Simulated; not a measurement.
# Simulated STM of Cu(111)-(2x1)-S, hcp site, part 3 of 3

Aim: Tersoff-Hamann images and vacuum spectra of Cu(111)-(2x1)-S, hcp site.

Plane-wave DFT, r2SCAN, built-in PAW (the session's first sound run).

So far, work function, upper face (eV): step 2 (relaxation) 5.58; step 3 (images and spectra) 5.54.

## Step 4: A changed input

Level of this step: plane-wave DFT, r2SCAN, built-in PAW; Tersoff-Hamann images.

A run with a changed input: it repeats the earlier run that gave the images with kpoints.mp_grid.grid from [12, 30, 1] to [4, 7, 1]; its output block differs too.

Input file input.yaml:

```yaml
crystal:
  lattice:
    - [5.1053109602, 0.0, 0.0]
    - [1.27632774, 2.2106644929, 0.0]
    - [0.0, 0.0, 25.1683128049]
  atoms:
    - { symbol: Cu, position: [0.0, 0.0, 0.3377262539] }
    - { symbol: Cu, position: [0.5, 0.0, 0.3377262539] }
    - { symbol: Cu, position: [0.16666667, 0.33333333, 0.420538101] }
    - { symbol: Cu, position: [0.66666667, 0.33333333, 0.420538101] }
    - { symbol: Cu, position: [0.3344479765, 0.6655520235, 0.5011959394] }
    - { symbol: Cu, position: [0.8311680101, 0.6688319899, 0.5016062042] }
    - { symbol: Cu, position: [-0.0071802982, 0.0071802982, 0.5813260594] }
    - { symbol: Cu, position: [0.5065635876, -0.0065635876, 0.58443314] }
    - { symbol: S, position: [0.2946548602, 0.7053451398, 0.6524499008] }
kpoints:
  mp_grid: { grid: [4, 7, 1] }
hamiltonian:
  xc: r2scan
scf:
  occupations: { method: fermi_dirac, width: 0.05 }
  convergence: { dr2_threshold: 1.0e-09 }
  n_extra_bands: 20
efield:
  axis: 3
  dipole_correction: true
  ramp_position: 0.97
  ramp_width: 0.06
output:
  band_densities: [{ e_range: [-1.0, 0] }, { e_range: [0, 1.0] }]
  write_potential: true
  write_density: true
  volumetric_format: npy
```

The run is started by

```console
$ dft run input.yaml --threads 4 --pin off --max-ram 6144MiB --backend cpu --events-out ev --progress --plain --runs-dir out
```

Numbers of over 12 decimals in the logs are rounded to 6 here.

What it wrote:

```text
[...]
Crystal: 9 atoms, lattice volume = 284.053 Å³
Basis set: ecut = 500 eV, 7255 PW (Γ), exchange–correlation on 160×80×768 points (64 copies of the dense FFT grid, shifted against one another)
Bands: 99, of which v1, the nominal top of the filled ones, is band 79 counted from 1 (78 counted from 0)
Symmetry: 1 space group operations
k-points: 15 of 28 (time reversal used)
[...]
SCF iter   1: F=—  HF=-53954.488215 eV  |F-HF|=—  |Δ(HF+E_count)|=         —  Δρ=2.51e-2  dr2=1.04e0  dr2_τ=1.42e-2  ethr=1.77e-3  p=-0.033 e·Å  D=-2.11e-2 V/Å  ΔV_dip=0.53 eV  dr2_dipole=4.91e-3  V_vac-E_F(+/−)=5.61/5.08 eV  ⟨swp⟩=7.9  Hψ=6608  notcnv=0  defer=119
[...]
SCF iter  19: F=-53954.346900 eV  HF=-53954.346900 eV  |F-HF|=3.35e-10  |Δ(HF+E_count)|=  5.46e-10  Δρ=1.36e-7  dr2=1.31e-10  dr2_τ=3.04e-13  ethr=1.00e-12  p=-0.052 e·Å  D=-3.34e-2 V/Å  ΔV_dip=0.84 eV  dr2_dipole=7.15e-12  V_vac-E_F(+/−)=5.58/4.74 eV  ⟨swp⟩=4.6  Hψ=3859  notcnv=0
SCF 1 converged in 19 iterations: F = -53954.346900 eV  dr2 = 1.31e-10
[...]
SCF converged after 19 iterations
[...]
Free energy (F): -53954.346900 eV
[...]
Internal energy: -53954.320505 eV  (E = F + TS)
E sigma→0 (E₀):  -53954.333702 eV
Entropy (-TS):   -0.026396 eV (-2.933 meV/atom)
Fermi energy:    2.846411 eV
Dipole field:    D = -0.033438 V/Å  (p = -0.052491 e·Å, saw-weighted, corrected)
Work function:   Φ+ = 5.5835 eV   Φ− = 4.7419 eV
[...]
--- Band table (eV; the first three rows and the last of 15) ---
  k-point 0: bands = [... 75 lower, 1.2426, 1.4651, 1.4793, 2.0518, 2.5233, 3.3997, 3.9764, 4.3815, ... 16 higher]
  k-point 1: bands = [... 75 lower, 1.2450, 1.5050, 1.7223, 2.6433, 3.1846, 3.6155, 4.2685, 4.7452, ... 16 higher]
  k-point 2: bands = [... 75 lower, 1.2977, 1.5949, 1.7812, 2.6914, 2.9906, 3.6846, 5.0493, 5.7575, ... 16 higher]
  k-point 14: bands = [... 75 lower, 1.9009, 2.3829, 2.7527, 4.0108, 4.2809, 5.1756, 6.3469, 6.9550, ... 16 higher]
--- Band densities, each state counted as filled ---
  window                                       electrons  max residual (eV)  cut levels
  e_range: [-1, 0]                              3.142857             2.4e-6           0
  e_range: [0, 1]                               2.500000             4.0e-4           0
```

Run time: 55 s. Hardware: 4 threads of Arm Neoverse V2, shared host; peak memory 1.8 GiB; 3.6 min of CPU time.

```tsv
quantity	this run	earlier run	difference
work function, upper face (eV)	5.583	5.536	0.048
work function, lower face (eV)	4.742	4.818	-0.076
dipole along the normal (e·Å)	-0.05249	-0.04478	-0.0077
decay constant at -1 V (Å⁻¹)	1.467	1.453	0.013
corrugation at -1 V, setpoint from 2.5 Å (Å)	1.179	1.057	0.12
decay constant at +1 V (Å⁻¹)	1.267	1.320	-0.054
corrugation at +1 V, setpoint from 2.5 Å (Å)	0.7908	0.9272	-0.14
```

What moves beyond 0.01 in its unit (for the dipole 0.5 % and 5e-5 e·Å, for corrugations under 0.1 Å a tenth of their size): dipole along the normal (-0.00771 e·Å), corrugation at +1 V, setpoint from 2.5 Å (-0.136 Å), corrugation at -1 V, setpoint from 2.5 Å (+0.122 Å), work function, lower face (-0.076 eV) and decay constant at +1 V (-0.0535 Å⁻¹), among others.

The change shows in the results, which are not taken further.

## Step 5: Varying the input

Another changed input: it repeats the earlier run that gave the images with kpoints.mp_grid.grid from [12, 30, 1] to [10, 24, 1]; its output block differs too.

Edit input.yaml of step 4 so:

```diff
@@ -16,3 +16,3 @@
 kpoints:
-  mp_grid: { grid: [4, 7, 1] }
+  mp_grid: { grid: [10, 24, 1] }
 hamiltonian:
```

What it wrote:

```text
[...]
Crystal: 9 atoms, lattice volume = 284.053 Å³
Basis set: ecut = 500 eV, 7255 PW (Γ), exchange–correlation on 160×80×768 points (64 copies of the dense FFT grid, shifted against one another)
Bands: 99, of which v1, the nominal top of the filled ones, is band 79 counted from 1 (78 counted from 0)
Symmetry: 1 space group operations
k-points: 122 of 240 (time reversal used)
[...]
SCF iter   1: F=—  HF=-53954.414545 eV  |F-HF|=—  |Δ(HF+E_count)|=         —  Δρ=2.49e-2  dr2=1.02e0  dr2_τ=1.41e-2  ethr=1.77e-3  p=-0.033 e·Å  D=-2.11e-2 V/Å  ΔV_dip=0.53 eV  dr2_dipole=3.62e-3  V_vac-E_F(+/−)=5.58/5.05 eV  ⟨swp⟩=7.7  Hψ=53202  notcnv=0  defer=1042
[...]
SCF iter  20: F=-53954.280309 eV  HF=-53954.280309 eV  |F-HF|=1.46e-11  |Δ(HF+E_count)|=  1.96e-10  Δρ=1.99e-7  dr2=2.17e-10  dr2_τ=4.27e-13  ethr=1.00e-12  p=-0.046 e·Å  D=-2.93e-2 V/Å  ΔV_dip=0.74 eV  dr2_dipole=1.56e-11  V_vac-E_F(+/−)=5.57/4.83 eV  ⟨swp⟩=5.0  Hψ=31362  notcnv=0
SCF 1 converged in 20 iterations: F = -53954.280309 eV  dr2 = 2.17e-10
[...]
SCF converged after 20 iterations
[...]
Free energy (F): -53954.280309 eV
[...]
Internal energy: -53954.252194 eV  (E = F + TS)
E sigma→0 (E₀):  -53954.266252 eV
Entropy (-TS):   -0.028116 eV (-3.124 meV/atom)
Fermi energy:    2.829385 eV
Dipole field:    D = -0.029311 V/Å  (p = -0.046012 e·Å, saw-weighted, corrected)
Work function:   Φ+ = 5.5668 eV   Φ− = 4.8291 eV
[...]
--- Band table (eV; the first three rows and the last of 122) ---
  k-point 0: bands = [... 75 lower, 1.2155, 1.4362, 1.4401, 2.0378, 2.4993, 3.3720, 3.9450, 4.3651, ... 16 higher]
  k-point 1: bands = [... 75 lower, 1.1905, 1.3641, 1.4561, 2.1738, 2.5742, 3.3358, 3.9830, 4.6427, ... 16 higher]
  k-point 2: bands = [... 75 lower, 1.2381, 1.3025, 1.4609, 2.4331, 2.7504, 3.3318, 4.2173, 5.1911, ... 16 higher]
  k-point 121: bands = [... 75 lower, 2.4677, 2.6093, 2.8816, 3.3440, 3.9096, 4.9743, 5.8401, 7.4413, ... 16 higher]
--- Band densities, each state counted as filled ---
  window                                       electrons  max residual (eV)  cut levels
  e_range: [-1, 0]                              3.525000             3.0e-6           0
  e_range: [0, 1]                               2.683333             5.0e-4           0
```

Run time: 6.7 min. Hardware: 4 threads; peak memory 4.7 GiB; 27 min of CPU time.

```tsv
quantity	this run	earlier run	difference
work function, upper face (eV)	5.567	5.536	0.031
work function, lower face (eV)	4.829	4.818	0.011
dipole along the normal (e·Å)	-0.04601	-0.04478	-0.0012
decay constant at -1 V (Å⁻¹)	1.450	1.453	-0.0039
corrugation at -1 V, setpoint from 2.5 Å (Å)	1.021	1.057	-0.036
decay constant at +1 V (Å⁻¹)	1.328	1.320	0.0076
corrugation at +1 V, setpoint from 2.5 Å (Å)	0.9360	0.9272	0.0087
```

What moves beyond 0.01 in its unit (for the dipole 0.5 % and 5e-5 e·Å, for corrugations under 0.1 Å a tenth of their size): dipole along the normal (-0.00123 e·Å), corrugation at -1 V, setpoint from 2.5 Å (-0.0358 Å), work function, upper face (+0.031 eV) and work function, lower face (+0.0113 eV).

The change shows in the results, which are not taken further.

## Step 6: Summary of results

```
work function                                                         : 5.54 eV
filled states, sample bias -0.3 V, setpoint the mean density at 2.5 Å : corrugation 1.1 Å, highest over S
filled states, sample bias -0.3 V, setpoint the mean density at 4 Å   : corrugation 0.46 Å, highest over S
filled states, sample bias -1 V, setpoint the mean density at 2.5 Å   : corrugation 1.1 Å, highest over S
filled states, sample bias -1 V, setpoint the mean density at 4 Å     : corrugation 0.46 Å, highest over S
filled states, sample bias -2 V, setpoint the mean density at 2.5 Å   : corrugation 0.90 Å, highest over S
filled states, sample bias -2 V, setpoint the mean density at 4 Å     : corrugation 0.39 Å, highest over S
empty states, sample bias +0.3 V, setpoint the mean density at 2.5 Å  : corrugation 1.0 Å, highest over S
empty states, sample bias +0.3 V, setpoint the mean density at 4 Å    : corrugation 0.46 Å, highest over S
empty states, sample bias +1 V, setpoint the mean density at 2.5 Å    : corrugation 0.93 Å, highest over S
empty states, sample bias +1 V, setpoint the mean density at 4 Å      : corrugation 0.38 Å, highest over S
empty states, sample bias +2 V, setpoint the mean density at 2.5 Å    : corrugation 0.88 Å, highest over S
empty states, sample bias +2 V, setpoint the mean density at 4 Å      : corrugation 0.36 Å, highest over S
```

In words: The bright spots lie over S in the filled states and over S in the empty states, with corrugations from 0.36 to 1.1 Å. Between 3 and 5 Å the density falls as exp(−2κz) with κ from 1.28 to 1.47 Å⁻¹, so the current drops by a factor of 13 to 19 per ångström. The Tersoff-Hamann model takes an s-wave tip and leaves out forces between tip and sample. Images nearer than 3 Å are at the edge of what it can describe. The in-plane cell was held at the value typed in, not relaxed.

[Logs are printed without paths, hosts, clocks, repeated set-up lines and the standing remarks that a program may print on its own settings, such as how far it seeks lower states.]

[Hosts, paths, dates, database ids (printed as entryN), source tags and the programs' standing remarks are cut or masked in the printed files.]
